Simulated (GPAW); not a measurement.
# Y2NOS MXene monolayer in an electric field, part 2 of 3

Aim: the dipole that a field along the normal induces in Y2NOS MXene monolayer.

GPAW 26.7.0; GPAW, PAW setups; layer in a repeated cell with vacuum, relaxation of atoms and in-plane cell (the session's first sound run).

So far, upper work function (eV): step 3 (the slab's potential) 6.04.

### Step 4. Field on

A uniform field along the normal polarises the slab; the atoms stay fixed, so this is the electronic response alone.

The input, run.py:

```python
import json
import numpy as np
from ase import Atoms
from gpaw import GPAW, PW
from gpaw.external import ConstantElectricField

slab = Atoms(
    ['S', 'Y', 'N', 'Y', 'O'],
    positions=[
        [0.00000, 2.01518, 9.00000],
        [1.74519, 1.00759, 10.98418],
        [0.00000, 0.00000, 12.13010],
        [0.00000, 2.01518, 13.86663],
        [1.74519, 1.00759, 14.60400]],
    cell=[[3.49039, 0.0, 0.0], [-1.74519, 3.02277, 0.0], [0.0, 0.0, 23.604]],
    pbc=[True, True, False])

slab.calc = GPAW(mode=PW(500), xc='PBE', kpts={'size': (9, 9, 1), 'gamma': True},
                 occupations={'name': 'fermi-dirac', 'width': 0.05}, nbands='160%',
                 convergence={'density': 1e-05}, maxiter=200,
                 poissonsolver={'dipolelayer': 'xy'},
                 external=ConstantElectricField(-0.2, [0, 0, 1]),
                 symmetry={'tolerance': 1e-3}, txt='slab.txt')
result = {}
energy = slab.get_potential_energy()
fermi = slab.calc.get_fermi_level()
v = slab.calc.get_electrostatic_potential().mean((0, 1)) - fermi
n = slab.calc.get_pseudo_density().mean((0, 1))
L = slab.cell[2, 2]
z = np.arange(len(v)) * L / len(v)
low, high = slab.positions[:, 2].min(), slab.positions[:, 2].max()
below, above = np.interp([low - 6.8, high + 6.8], z, v)
slopes = [np.interp(x, z, np.gradient(v, z)) for x in (low - 6.8, high + 6.8)]
eps = np.array([[slab.calc.get_eigenvalues(k, s) for k in range(len(slab.calc.get_ibz_k_points()))]
                for s in range(slab.calc.get_number_of_spins())]) - fermi
top, bottom = eps[eps < 0].max(), eps[eps > 0].min()
dipole = slab.get_dipole_moment()[2]
print(f'energy {energy:.4f} eV, Fermi level {fermi:.4f} eV, dipole {dipole:.5f} e A')
print(f'potential 6.8 A off the faces, from the Fermi level: lower {below:.4f} eV, upper {above:.4f} eV')
print(f'slope of the potential there: lower {slopes[0]:.5f}, upper {slopes[1]:.5f} eV/A')
print(f'nearest levels on the mesh: {top:.4f} and {bottom:.4f} eV')
print('magnetic moment', round(slab.get_magnetic_moment(), 3))
result.update(energy=energy, fermi=fermi, dipole=dipole, below=below, above=above, slopes=slopes, edges=[top, bottom],
              z=z.tolist(), v=v.tolist(), n=n.tolist(), positions=slab.positions.tolist(),
              forces=slab.get_forces(apply_constraint=False).tolist(), moments=slab.get_magnetic_moments().tolist())
json.dump(result, open('result.json', 'w'))
```

Run with:

```console
$ OMP_NUM_THREADS=1 OPENBLAS_NUM_THREADS=1 python run.py
```

Wall time 3.1 min (1 thread of Arm Neoverse V1, shared host); peak memory 0.46 GiB.

Numbers from this step:

```yaml
dipole_along_the_normal: -0.009058 e·Å
levels_nearest_the_fermi_level_on_the_mesh: -0.04941, 0.1002 eV from the Fermi level
potential_below_the_slab_the_applied_field_s_own_ramp_left_out: 6.485 eV from the Fermi level
potential_above_the_slab_the_applied_field_s_own_ramp_left_out: 6.640 eV from the Fermi level
```

The electrostatic potential energy of an electron (without an applied field's), less the Fermi level, planar mean oscillates, so the rows of the table below give means over windows of 0.5 Å about each position, cut where the curve ends. Its maxima inside the range that stand out by 2 % of the span (Å: eV): 9.82: -0.509, 11.80: -5.78, 12.75: 0.496. Its minima: 8.97: -13.9, 10.95: -17.4, 12.09: -8.27, 13.88: -16.9.

The electrostatic potential energy of an electron (without an applied field's), less the Fermi level, planar mean by z; means over each step:

```
z (Å)  electrostatic potential energy of an electron (without an applied field's), less the Fermi level, planar mean (eV)
  0.0                                                                                                                6.53
  0.5                                                                                                                6.49
  1.0                                                                                                                6.48
  1.5                                                                                                                6.48
  2.0                                                                                                                6.48
  2.5                                                                                                                6.48
  3.0                                                                                                                6.48
  3.5                                                                                                                6.48
  4.0                                                                                                                6.48
  4.5                                                                                                                6.48
  5.0                                                                                                                6.48
  5.5                                                                                                                6.48
  6.0                                                                                                                6.48
  6.5                                                                                                                6.47
  7.0                                                                                                                6.40
  7.5                                                                                                                6.08
  8.0                                                                                                                4.44
  8.5                                                                                                               -2.41
  9.0                                                                                                               -12.2
  9.5                                                                                                               -4.19
 10.0                                                                                                               -1.44
 10.5                                                                                                               -9.08
 11.0                                                                                                               -16.3
 11.5                                                                                                               -8.97
 12.0                                                                                                               -7.05
 12.5                                                                                                               -1.91
 13.0                                                                                                               -1.45
 13.5                                                                                                               -10.8
 14.0                                                                                                               -15.8
 14.5                                                                                                               -11.5
 15.0                                                                                                              -0.655
 15.5                                                                                                                5.20
 16.0                                                                                                                6.34
 16.5                                                                                                                6.57
 17.0                                                                                                                6.62
 17.5                                                                                                                6.64
 18.0                                                                                                                6.64
 18.5                                                                                                                6.64
 19.0                                                                                                                6.64
 19.5                                                                                                                6.64
 20.0                                                                                                                6.64
 20.5                                                                                                                6.64
 21.0                                                                                                                6.64
 21.5                                                                                                                6.64
 22.0                                                                                                                6.64
 22.5                                                                                                                6.64
 23.0                                                                                                                6.64
 23.5                                                                                                                6.61
```

Force by atom:

```
atom  x (eV/Å)  y (eV/Å)  z (eV/Å)   size
  S1     0.000     0.000    -0.003  0.003
  Y2     0.000     0.000    -0.059  0.059
  N3     0.000     0.000     0.073  0.073
  Y4    -0.001     0.000    -0.180  0.180
  O5     0.001    -0.001     0.022  0.022
```

The dipole is now -0.00906 e Å, against 0.070 in the run without a field.

### Step 5. In a field

run.py, as its differences from that of step 4:

```diff
@@ -21,3 +21,3 @@
                  poissonsolver={'dipolelayer': 'xy'},
-                 external=ConstantElectricField(-0.2, [0, 0, 1]),
+                 external=ConstantElectricField(-0.1, [0, 0, 1]),
                  symmetry={'tolerance': 1e-3}, txt='slab.txt')
```

The job ended after 2.9 min (1 thread; peak memory 0.46 GiB).

This step gave:

* dipole along the normal: 0.03043 e·Å
* levels nearest the Fermi level on the mesh: -0.04985, 0.1007 eV from the Fermi level
* potential below the slab, the applied field's own ramp left out: 6.860 eV from the Fermi level
* potential above the slab, the applied field's own ramp left out: 6.338 eV from the Fermi level

The electrostatic potential energy of an electron (without an applied field's), less the Fermi level, planar mean oscillates, so the rows of the table below give means over windows of 1 Å about each position, cut where the curve ends. Its maxima inside the range that stand out by 2 % of the span (Å: eV): 9.8: -0.310, 11.8: -5.77, 12.7: 0.421. Its minima: 9.0: -13.6, 11.0: -17.3, 12.1: -8.28, 13.9: -17.1.

Table of electrostatic potential energy of an electron (without an applied field's), less the Fermi level, planar mean by z; means over each step:

```
z (Å)  electrostatic potential energy of an electron (without an applied field's), less the Fermi level, planar mean (eV)
    0                                                                                                                6.76
    1                                                                                                                6.86
    2                                                                                                                6.86
    3                                                                                                                6.86
    4                                                                                                                6.86
    5                                                                                                                6.86
    6                                                                                                                6.85
    7                                                                                                                6.75
    8                                                                                                                4.19
    9                                                                                                               -8.77
   10                                                                                                               -2.58
   11                                                                                                               -13.8
   12                                                                                                               -6.15
   13                                                                                                               -2.80
   14                                                                                                               -14.7
   15                                                                                                               -1.95
   16                                                                                                                5.96
   17                                                                                                                6.32
   18                                                                                                                6.34
   19                                                                                                                6.34
   20                                                                                                                6.34
   21                                                                                                                6.34
   22                                                                                                                6.34
   23                                                                                                                6.36
```

Force by atom:

```
atom  x (eV/Å)  y (eV/Å)  z (eV/Å)   size
  S1     0.000     0.000    -0.004  0.004
  Y2     0.000     0.000    -0.045  0.045
  N3     0.000     0.000     0.039  0.039
  Y4    -0.001     0.000    -0.115  0.115
  O5     0.001    -0.001    -0.025  0.025
```

The dipole is now 0.0304 e Å, against 0.070 in the run without a field.

### Step 6. In a field

run.py, as its differences from that of step 5:

```diff
@@ -21,3 +21,3 @@
                  poissonsolver={'dipolelayer': 'xy'},
-                 external=ConstantElectricField(-0.1, [0, 0, 1]),
+                 external=ConstantElectricField(-0.05, [0, 0, 1]),
                  symmetry={'tolerance': 1e-3}, txt='slab.txt')
```

Elapsed: 3.3 min, on 1 thread; peak memory 0.46 GiB.

The electrostatic potential energy of an electron (without an applied field's), less the Fermi level, planar mean oscillates, so the rows of the table below give means over windows of 0.5 Å about each position, cut where the curve ends. Its maxima inside the range that stand out by 2 % of the span (Å: eV): 9.82: -0.210, 11.80: -5.77, 12.75: 0.384. Its minima: 8.97: -13.5, 10.95: -17.2, 12.09: -8.29, 13.88: -17.2.

The electrostatic potential energy of an electron (without an applied field's), less the Fermi level, planar mean by z; means over each step:

```
z (Å)  electrostatic potential energy of an electron (without an applied field's), less the Fermi level, planar mean (eV)
  0.0                                                                                                                6.78
  0.5                                                                                                                7.02
  1.0                                                                                                                7.05
  1.5                                                                                                                7.05
  2.0                                                                                                                7.05
  2.5                                                                                                                7.05
  3.0                                                                                                                7.05
  3.5                                                                                                                7.05
  4.0                                                                                                                7.05
  4.5                                                                                                                7.05
  5.0                                                                                                                7.05
  5.5                                                                                                                7.04
  6.0                                                                                                                7.04
  6.5                                                                                                                7.03
  7.0                                                                                                                6.96
  7.5                                                                                                                6.63
  8.0                                                                                                                4.96
  8.5                                                                                                               -1.93
  9.0                                                                                                               -11.8
  9.5                                                                                                               -3.84
 10.0                                                                                                               -1.17
 10.5                                                                                                               -8.88
 11.0                                                                                                               -16.1
 11.5                                                                                                               -8.91
 12.0                                                                                                               -7.07
 12.5                                                                                                               -1.99
 13.0                                                                                                               -1.59
 13.5                                                                                                               -11.0
 14.0                                                                                                               -16.1
 14.5                                                                                                               -11.8
 15.0                                                                                                               -1.04
 15.5                                                                                                                4.78
 16.0                                                                                                                5.90
 16.5                                                                                                                6.13
 17.0                                                                                                                6.17
 17.5                                                                                                                6.18
 18.0                                                                                                                6.19
 18.5                                                                                                                6.19
 19.0                                                                                                                6.19
 19.5                                                                                                                6.19
 20.0                                                                                                                6.19
 20.5                                                                                                                6.19
 21.0                                                                                                                6.19
 21.5                                                                                                                6.19
 22.0                                                                                                                6.19
 22.5                                                                                                                6.19
 23.0                                                                                                                6.19
 23.5                                                                                                                6.35
```

(Part 2 of 3 ends here.)

[Logs are printed without paths, hosts, clocks, repeated set-up lines and the standing remarks that a program may print on its own settings, such as how far it seeks lower states.]

[Hosts, paths, dates, database ids (printed as entryN), source tags and the programs' standing remarks are cut or masked in the printed files.]
